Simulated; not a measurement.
Computed results, one entry a study.

```cif
data_nb2cso
_symmetry_space_group_name_H-M 'P 1'
_symmetry_Int_Tables_number 1
_cell_length_a 3.1735
_cell_length_b 3.1735
_cell_length_c 23.1781
_cell_angle_alpha 90.000
_cell_angle_beta 90.000
_cell_angle_gamma 120.000
_cell_volume 202.15
loop_
_atom_site_label
_atom_site_type_symbol
_atom_site_fract_x
_atom_site_fract_y
_atom_site_fract_z
_atom_site_occupancy
S1 S 0.33333 0.66667 0.38830 1
Nb2 Nb 0.66667 0.33333 0.46023 1
C3 C 0.00000 0.00000 0.51332 1
Nb4 Nb 0.33333 0.66667 0.56645 1
O5 O 0.66667 0.33333 0.61170 1
_calc_subject 'Nb2COS MXene monolayer in a perpendicular field'
_calc_method 'plane-wave DFT, PBE-D3(BJ), built-in PAW (and 10 further levels or steps)'
_calc_program 'unnamed code'
_calc_settings_of_one_run 'cutoff 420 eV, 18×18×1 k-mesh, smearing width 0.05 eV, 1 layers, stack Nb2COS MXene monolayer'
_calc_cost '18 runs, 2.5 min in all on 4 threads of Intel Xeon Platinum 8488C (Sapphire Rapids), shared host (the runs of this entry)'
_calc_notes 'The program’s warnings: xc potential rough in thin density. Across the functionals the thickness runs from 6.58 to 6.67 Å; those runs use a coarser k-mesh, so they are to be compared with each other. There is no gap over 0.03 eV, with or without the field. The main runs have no spin polarisation; a magnetic state could lie lower and would change these results. Spin-orbit coupling is left out. The MXene’s terminations sit over the metal atoms of its far layer; the site over carbon or nitrogen, which some compounds prefer, was not run.'
_calc_gap_without_field 'none'
_calc_work_function_upper_face '5.64 eV'
_calc_step_between_the_vacuum_levels '0.149 eV'
_calc_equivalent_conductor_thickness_atoms_held '6.64 Å'
_calc_equivalent_conductor_thickness_atoms_relaxed '6.81 Å'
_calc_equivalent_conductor_thickness_lda '6.67 Å'
_calc_equivalent_conductor_thickness_pbe '6.66 Å'
_calc_equivalent_conductor_thickness_r2scan '6.61 Å'
_calc_equivalent_conductor_thickness_hse06 '6.58 Å'
```

[Logs are printed without paths, hosts, clocks, repeated set-up lines and the standing remarks that a program may print on its own settings, such as how far it seeks lower states.]

[Hosts, paths, dates, database ids (printed as entryN), source tags and the programs' standing remarks are cut or masked in the printed files.]

[Maps of the electrostatic potential energy from the program leave out the sawtooth potential of an applied field or a dipole correction, so their vacuum need not be flat; planar profiles and work functions include it.]
